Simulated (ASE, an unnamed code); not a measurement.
**A ladder of settings on twisted Ti2CO2 MXene bilayer, 38.21° (70 atoms)**

One fixed geometry of twisted Ti2CO2 MXene bilayer, 38.21° (70 atoms) is solved on a ladder of settings. A setting counts as converged where the r.m.s. difference of forces stays under 1 % of the r.m.s. force.

Calculated with the unnamed code; Kohn-Sham DFT, PBE+D3(BJ), PAW (set soft_2), plane waves.

Most raw output is cut from this account.

## 1. Starting point

The cell holds 70 atoms: 14 C, 28 Ti and 28 O. Cell: a = 8.017 Å, b = 8.017 Å, c = 27.780 Å, α = 90.0°, β = 90.0°, γ = 120.0°. It derives from Ti2CO2 (Ti2CO2 MXene). Ti2CO2 MXene (a = 3.03 Å) under Ti2CO2 MXene (a = 3.03 Å), bilayer, commensurate cell of 7 unit cells a layer, twist 38.21 deg; facing planes 2.9 Å apart; 16 Å of vacuum; layers as built, displaced by a Gaussian of 0.01 Å. Regions: layer 1, 35 atoms (7 C, 14 Ti and 14 O); layer 2, 35 atoms (7 C, 14 Ti and 14 O). Vacuum lies along c.

Before any run, some limits are plain. The main run has no spin polarisation, so moments on Ti can't form in it, and no Hubbard term.

## 2. Plane-wave single point

The first run fixes the reference, at a cutoff of 420 eV.

The input, input.yaml:

```yaml
crystal:
  lattice:
    - [8.0166, 0.0, 0.0]
    - [-4.0083, 6.94258, 0.0]
    - [0.0, 0.0, 27.78]
  atoms:
    - { symbol: C, position: [0.99922, 0.99773, 0.36831] }
    - { symbol: Ti, position: [0.1906, 0.23842, 0.41491] }
    - { symbol: Ti, position: [0.23746, 0.04549, 0.32033] }
    - { symbol: O, position: [0.23593, 0.04607, 0.44708] }
    - { symbol: O, position: [0.19203, 0.23751, 0.28871] }
    - { symbol: C, position: [0.14208, 0.42658, 0.36797] }
    - { symbol: Ti, position: [0.33215, 0.66558, 0.41491] }
    - { symbol: Ti, position: [0.37989, 0.47608, 0.32018] }
[... 58 atom lines left out ...]
    - { symbol: Ti, position: [0.11326, 0.43658, 0.67927] }
    - { symbol: Ti, position: [0.165, 0.6763, 0.58519] }
    - { symbol: O, position: [0.16126, 0.67706, 0.7119] }
    - { symbol: O, position: [0.11572, 0.43948, 0.55207] }
kpoints:
  mp_grid: { grid: [2, 2, 1] }
hamiltonian:
  xc: pbe
  dispersion: d3bj
scf:
  occupations: { method: gaussian, width: 0.025 }
output:
  forces: true
  populations: true
  dos:
    method: { smearing: { sigma: 0.1 } }
    de: 0.1
    projected:
      site_lists:
        C: [C]
        O: [O]
        Ti: [Ti]
        layer_1: [0, 1, 2, 3, 4, 5, 6, 7, 8, 9, 10, 11, 12, 13, 14, 15, 16, 17, 18, 19, 20, 21, 22, 23, 24, 25, 26, 27, 28, 29, 30, 31, 32, 33, 34]
        layer_2: [35, 36, 37, 38, 39, 40, 41, 42, 43, 44, 45, 46, 47, 48, 49, 50, 51, 52, 53, 54, 55, 56, 57, 58, 59, 60, 61, 62, 63, 64, 65, 66, 67, 68, 69]
  eigenvalues: true
  bader: true
  write_density: true
  write_potential: true
  volumetric_format: npy
  elf: true
```

Started as:

```console
$ dft run input.yaml --threads 4 --pin off --max-ram 8192MiB --backend cpu --events-out ev --progress --plain --runs-dir out
```

Wall time 6.1 min (4 threads of Arm Neoverse V1, shared host); peak memory 5.6 GiB; 24 min of CPU time.

The program notes that it cut back its work space to fit the memory limit and the exchange-correlation potential is rough where the density is thin.

Read from the output:

```yaml
free_energy: -89483.1885 eV
free_energy_per_atom: -1278.3313 eV/atom
scf_cycles: 13
r_m_s_force_component: 0.1991 eV/Å
longest_force: 0.6897 eV/Å
fermi_energy: 2.905 eV
spacing_of_highest_filled_and_lowest_empty_level: 0.2705 eV
potential_in_mid_vacuum_over_the_fermi_level: 5.596 eV
potential_4p5_a_over_the_upper_face: 5.591 eV
potential_4p5_a_under_the_lower_face: 5.601 eV
spilling_of_the_projection: 0.0035
```

The r.m.s. force component of 0.20 eV/Å sets the scale for the differences below.

## 3. Functional RPBE+D3(BJ)

This functional strengthens the gradient correction of exchange, which tends to weaken binding against PBE. Besides, the parameters of the dispersion term change with the functional.

This step: Kohn-Sham DFT, RPBE+D3(BJ), PAW (set soft_2), plane waves (unnamed code).

input.yaml: that of step 2 with these lines changed.

```diff
@@ -10,3 +10,3 @@
 hamiltonian:
-  xc: pbe
+  xc: rpbe
   dispersion: d3bj
@@ -18,3 +18,3 @@
   dos:
-    method: { smearing: { sigma: 0.1 } }
+    method: { smearing: { sigma: 0.15 } }
     de: 0.1
@@ -28,6 +28 @@
   eigenvalues: true
-  bader: true
-  write_density: true
-  write_potential: true
-  volumetric_format: npy
-  elf: true
```

It took 1.9 min on 4 threads; peak memory 5.6 GiB; 7.7 min of CPU time.

Forces differ from the reference by 502 meV/Å r.m.s., 252 % of their size; the gap by +0.025 eV.

## 4. Cutoff 250 eV

The basis is cut, and this run measures the price in accuracy. It goes from 420 to 250 eV.

This step: Kohn-Sham DFT, PBE+D3(BJ), PAW (set soft_2), plane waves (unnamed code).

input.yaml: that of step 3 with these lines changed.

```diff
@@ -10,3 +10,3 @@
 hamiltonian:
-  xc: rpbe
+  xc: pbe
   dispersion: d3bj
@@ -18,3 +18,3 @@
   dos:
-    method: { smearing: { sigma: 0.15 } }
+    method: { smearing: { sigma: 0.08 } }
     de: 0.1
@@ -28 +28,3 @@
   eigenvalues: true
+basis:
+  ecutwfc: "250 eV"
```

Elapsed: 64 s, on 4 threads; peak memory 4.6 GiB.

The program notes that the cutoff lies under the one recommended for these potentials.

Forces differ from the reference by 307 meV/Å r.m.s., 154 % of their size, far over a tolerance of 1 %; the energy by +1225 meV/atom and the gap by -0.038 eV. The setting is coarser than the default on purpose.

## 5. Γ point alone

Dropping to Γ tests how far the cell itself samples the zone.

input.yaml: that of step 4 with these lines changed.

```diff
@@ -8,3 +8,3 @@
 kpoints:
-  mp_grid: { grid: [2, 2, 1] }
+  mp_grid: { grid: [1, 1, 1] }
 hamiltonian:
@@ -16,5 +16,5 @@
   forces: true
-  populations: true
+  populations: intrinsic
   dos:
-    method: { smearing: { sigma: 0.08 } }
+    method: { smearing: { sigma: 0.1 } }
     de: 0.1
@@ -28,3 +28 @@
   eigenvalues: true
-basis:
-  ecutwfc: "250 eV"
```

Run time: 25 s. Hardware: 4 threads; peak memory 1.8 GiB; 93 s of CPU time.

Forces differ from the reference by 138 meV/Å r.m.s., 69 % of their size, far over a tolerance of 1 %; the energy by +17 meV/atom and the gap by +0.25 eV. The setting is coarser than the default on purpose.

## 6. Functional LDA (no dispersion)

LDA has no gradient correction and tends to overbind. Besides, the dispersion term is dropped.

This step: Kohn-Sham DFT, LDA, PAW (set soft_2), plane waves (unnamed code).

input.yaml: that of step 5 with these lines changed.

```diff
@@ -8,6 +8,5 @@
 kpoints:
-  mp_grid: { grid: [1, 1, 1] }
+  mp_grid: { grid: [2, 2, 1] }
 hamiltonian:
-  xc: pbe
-  dispersion: d3bj
+  xc: lda
 scf:
@@ -16,5 +15,5 @@
   forces: true
-  populations: intrinsic
+  populations: true
   dos:
-    method: { smearing: { sigma: 0.1 } }
+    method: { smearing: { sigma: 0.15 } }
     de: 0.1
```

Elapsed: 2 min, on 4 threads; peak memory 5.4 GiB; 8 min of CPU time.

Keys that differ from the reference: hamiltonian.dispersion removed and hamiltonian.xc = "lda".

Forces differ from the reference by 249 meV/Å r.m.s., 125 % of their size; the gap by -0.065 eV.

## 7. Isolated slab (cell lengthened by the program)

Periodic images along the normal couple through the vacuum; this run cuts them off.

This step: Kohn-Sham DFT, PBE+D3(BJ), PAW (set soft_2), plane waves (unnamed code).

input.yaml: that of step 6 with these lines changed.

```diff
@@ -7,2 +7,3 @@
     [... the 70 atom lines of step 2 ...]
+  periodic: [true, true, false]
 kpoints:
@@ -10,3 +11,4 @@
 hamiltonian:
-  xc: lda
+  xc: pbe
+  dispersion: d3bj
 scf:
@@ -15,5 +17,5 @@
   forces: true
-  populations: true
+  populations: intrinsic
   dos:
-    method: { smearing: { sigma: 0.15 } }
+    method: { smearing: { sigma: 0.1 } }
     de: 0.1
@@ -27 +29,4 @@
   eigenvalues: true
+  write_density: true
+  write_potential: true
+  volumetric_format: npy
```

The job ended after 4.2 min (4 threads; peak memory 6 GiB).

The program notes that it set the height of the cell itself.

Forces differ from the reference by 0.25 meV/Å r.m.s., 0.12 % of their size; the energy by +0.32 meV/atom.

Numbers from this run:

| Property | Result |
| --- | --- |
| free energy | -89483.1661 eV |
| free energy per atom | -1278.3309 eV/atom |
| SCF cycles | 14 |
| r.m.s. force component | 0.1991 eV/Å |
| longest force | 0.6901 eV/Å |
| Fermi energy | -5.597 eV |
| gap (highest filled to lowest empty level) | 0.2683 eV |
| potential 4.5 Å over the upper face | 5.586 eV |
| potential 4.5 Å under the lower face | 5.606 eV |

Length of the force by element:

```csv
element,coordination,atoms,mean length of the force (eV/Å),spread,least,most
C,all,14,0.328,0.143,0.101,0.609
O,all,28,0.235,0.102,0.0532,0.420
Ti,all,28,0.375,0.166,0.106,0.690
```

Intrinsic-atomic-orbital charges by element:

```csv
element,coordination,atoms,mean charge (e),spread,least,most
C,all,14,-0.948,0.0028,-0.952,-0.943
O,all,28,-0.640,0.0047,-0.651,-0.632
Ti,all,28,1.11,0.005,1.10,1.12
```

By region:

```csv
region,atoms,mean length of the force (eV/Å),net charge (e)
layer 1,35,0.278,0
layer 2,35,0.341,0
```

States in the cell by windows of 1 eV, zero at the Fermi level; the larger projections on atomic orbitals stand beside the total:

```csv
from (eV),to (eV),total,layer 2,layer 1,Ti d,O p,C p,C s
-18,-12,0.0,0.0,0.0,0.0,0.0,0.0,0.0
-12,-11,4.9,2.6,2.3,0.3,0.1,0.1,2.8
-11,-10,15.3,7.6,7.7,2.6,0.3,0.3,9.3
-10,-9,7.7,3.7,4.0,1.8,0.1,0.0,5.4
-9,-7,0.0,0.0,0.0,0.0,0.0,0.0,0.0
-7,-6,7.4,4.0,3.5,1.8,3.7,1.1,0.0
-6,-5,66.5,33.2,33.0,16.4,40.5,5.5,0.4
-5,-4,92.5,45.7,46.2,19.1,62.5,6.8,0.9
-4,-3,22.6,11.2,11.2,6.9,8.9,6.0,0.1
-3,-2,36.8,18.4,18.0,10.3,9.8,15.1,0.2
-2,-1,24.1,11.6,12.2,6.5,6.4,10.5,0.0
-1,0,2.2,1.1,1.1,0.4,0.7,1.1,0.0
0,1,28.9,14.3,14.3,23.3,4.1,0.9,0.2
1,2,67.0,33.8,32.8,59.4,4.1,2.3,0.1
```

Between -26 and -18 eV lie 56 more states.

The stored curve holds about 336 of the 560 electrons; the rest, give or take the few that broadening carries across the Fermi level, lie in deeper levels below its range.

The levels nearest the highest filled one (over half full), pooled over k-points and spins:

```csv
level less the highest filled one (eV),occupation
-0.978,2
-0.977,2
-0.0441,2
-0.026,2
-0.0216,2
0,2
0.268,0
0.276,0
0.282,0
0.286,0
0.323,0
0.324,0
```

Planar average of the electrostatic potential energy along the normal, with the Fermi level as zero, after a running mean with a triangular window 4 Å wide at its base:

```csv
height (Å),potential energy (eV)
0.0,5.61
1.3,5.61
2.7,5.61
4.0,5.61
5.3,5.55
6.8,2.30
8.1,-6.26
9.5,-9.31
10.8,-9.22
12.1,-7.05
13.5,0.67
14.8,-1.88
16.1,-8.85
17.5,-9.09
18.9,-8.97
20.3,-2.05
21.6,4.65
22.9,5.58
24.3,5.59
25.6,5.59
26.9,5.59
28.3,5.59
29.8,5.59
31.1,5.59
32.4,5.59
33.8,5.59
35.1,5.59
36.4,5.59
37.7,5.60
39.1,5.61
40.4,5.61
41.9,5.61
43.2,5.61
44.6,5.61
45.9,5.61
47.2,5.61
```

## 8. The ladder side by side

Differences are against the plane-wave reference (Kohn-Sham DFT, PBE+D3(BJ), PAW (set soft_2), plane waves), whose r.m.s. force component is 0.199 eV/Å. Energies are set beside the reference only for runs with its functional, potentials and electron count. Times are for 4 threads of Arm Neoverse V1, shared host. The reference's time includes Bader charges, ELF and grids, which some other runs skip.

```csv
run,"Δ force, r.m.s. (meV/Å)",share of r.m.s. force (%),Δ energy (meV/atom),Δ gap (eV),cycles,time,host memory (GiB)
reference,-,-,-,-,13,6.1 min,5.6
functional RPBE+D3(BJ),502,252,-,0.0252,13,1.9 min,5.6
cutoff 250 eV,307,154,1225,-0.0381,14,64 s,4.6
Γ point alone,138,69.5,17.2,0.254,13,25 s,1.8
functional LDA (no dispersion),249,125,-,-0.065,14,2 min,5.4
isolated slab (cell lengthened by the program),0.246,0.123,0.320,-0.0022,14,4.2 min,6.0
```

## 9. What the reference run shows

The comparisons rest on this run, so its electronic structure is set out here.

Length of the force by element:

```csv
element,coordination,atoms,mean length of the force (eV/Å),spread,least,most
C,all,14,0.328,0.143,0.101,0.609
O,all,28,0.235,0.102,0.0532,0.419
Ti,all,28,0.375,0.166,0.105,0.690
```

Löwdin charges by element (they lack the spilled electrons, 0.028 e an atom on average):

```csv
element,coordination,atoms,mean charge (e),spread,least,most
C,all,14,-0.907,0.0026,-0.911,-0.903
O,all,28,-0.608,0.0046,-0.618,-0.600
Ti,all,28,1.13,0.005,1.12,1.14
```

By region:

```csv
region,atoms,mean length of the force (eV/Å)
layer 1,35,0.278
layer 2,35,0.341
```

Bader charges by element:

```csv
element,coordination,atoms,mean Bader charge (e),spread,least,most
C,all,14,-1.72,0.0051,-1.72,-1.70
O,all,28,-1.13,0.0029,-1.13,-1.12
Ti,all,28,1.99,0.0045,1.98,2.00
```

States in the cell by windows of 0.5 eV, zero at the Fermi level; the larger projections on atomic orbitals stand beside the total:

```csv
from (eV),to (eV),total,layer 2,layer 1,Ti d,O p,C p
-10,-9.5,7.7,3.7,4.0,1.8,0.1,0.0
-9.5,-7,0.0,0.0,0.0,0.0,0.0,0.0
-7,-6.5,2.4,1.2,1.2,0.6,1.0,0.4
-6.5,-6,5.1,2.7,2.3,1.2,2.7,0.6
-6,-5.5,37.8,18.8,18.8,9.1,22.8,3.0
-5.5,-5,28.7,14.3,14.2,7.3,17.6,2.5
-5,-4.5,57.8,28.7,28.7,14.0,36.3,5.5
-4.5,-4,34.7,16.9,17.5,5.1,26.2,1.3
-4,-3.5,5.2,2.7,2.6,1.5,2.4,1.0
-3.5,-3,17.3,8.6,8.6,5.3,6.4,5.0
-3,-2.5,13.2,6.7,6.3,3.3,4.3,5.1
-2.5,-2,23.6,11.7,11.7,7.0,5.6,10.0
-2,-1.5,15.0,7.3,7.6,4.7,3.1,6.8
-1.5,-1,9.0,4.4,4.6,1.7,3.2,3.7
-1,-0.5,0.0,0.0,0.0,0.0,0.0,0.0
-0.5,0,2.1,1.1,1.0,0.4,0.6,1.1
0,0.5,13.5,7.1,6.3,10.6,2.3,0.3
0.5,1,15.5,7.2,8.1,12.6,1.9,0.6
1,1.5,32.5,17.1,15.2,29.1,1.9,0.8
1.5,2,34.6,16.7,17.7,30.4,2.1,1.4
```

Between -26 and -10 eV lie 76 more states.

The stored curve holds about 336 of the 560 electrons; the rest, give or take the few that broadening carries across the Fermi level, lie in deeper levels below its range.

The levels nearest the highest filled one (over half full), pooled over k-points and spins:

```csv
level less the highest filled one (eV),occupation
-0.977,2
-0.976,2
-0.0419,2
-0.0239,2
-0.0216,2
0,2
0.271,0
0.279,0
0.282,0
0.289,0
0.324,0
0.324,0
```

Planar average of the electrostatic potential energy along the normal, with the Fermi level as zero, after a running mean with a triangular window 4 Å wide at its base:

```csv
height (Å),potential energy (eV)
0.0,5.60
0.7,5.60
1.6,5.60
2.3,5.60
3.2,5.60
3.9,5.60
4.8,5.59
5.5,5.47
6.4,3.95
7.1,0.59
8.0,-5.03
8.7,-8.35
9.4,-9.26
10.3,-9.17
11.0,-9.25
11.9,-7.98
12.6,-4.35
13.5,0.31
14.2,0.70
15.0,-3.47
15.8,-7.45
16.6,-9.24
17.4,-9.19
18.2,-9.26
19.0,-8.73
19.7,-5.90
20.5,-0.33
21.3,3.41
22.1,5.36
22.9,5.57
23.7,5.59
24.5,5.59
25.3,5.59
26.0,5.59
26.9,5.60
27.6,5.60
```

Electrostatic potential energy in the cb plane at fractional x = 0.021, with atoms of C and Ti and O within 0.2 Å of it. With pseudopotentials it is smooth inside the atoms' cores, unlike the true potential.

Ten even steps from '0' (-34 eV) to '9' (9 eV), each cell a mean:
```
99999999999999988873006888999999985100037898
99999999999999988887667666899999986200048888
99999999999997468888874212689999998532478887
99999999999982016889862000479999986666788863
99999999999971006889861000379999940168898740
99999999999994137888873001589999930058898730
99999999999998776678886445789999963377888851
99999999999999752247888877679999998776788875
99999999999998730026888886238999998766777888
99999999999998730026888886248999998877776688
99999999999999753357887666789999999888876677
99999999999999876678887545789999998888888775
99999999999999888888886435789999986678888863
99999999999999888888777656899999985677788852
99999999999999876577888778899999998766788874
99999999999998741137888887679999998876788887
99999999999998630026888885128999999887763378
99999999999998730026888875238999999888840058
99999999999999863357888777779999999888850158
99999999999999887777678888899999998877775678
99999999999999988873016888999999998532478888
99999999999999998871005888999999986200047898
```
Columns run along c (16.0 Å, from fractional 0.10 to 0.68 of the cell; values clipped at the 3rd and 97th percentile), rows up along b (8.0 Å). Atoms in or near the plane, at fractional coordinates: C at (0.37, 0.00), Ti at (0.41, 0.81), O at (0.29, 0.81), Ti at (0.58, 0.96).

[end of part 1 of 2]

[Logs are printed without paths, hosts, clocks, repeated set-up lines and the standing remarks that a program may print on its own settings, such as how far it seeks lower states.]

[Hosts, paths, dates, database ids (printed as entryN), source tags and the programs' standing remarks are cut or masked in the printed files.]
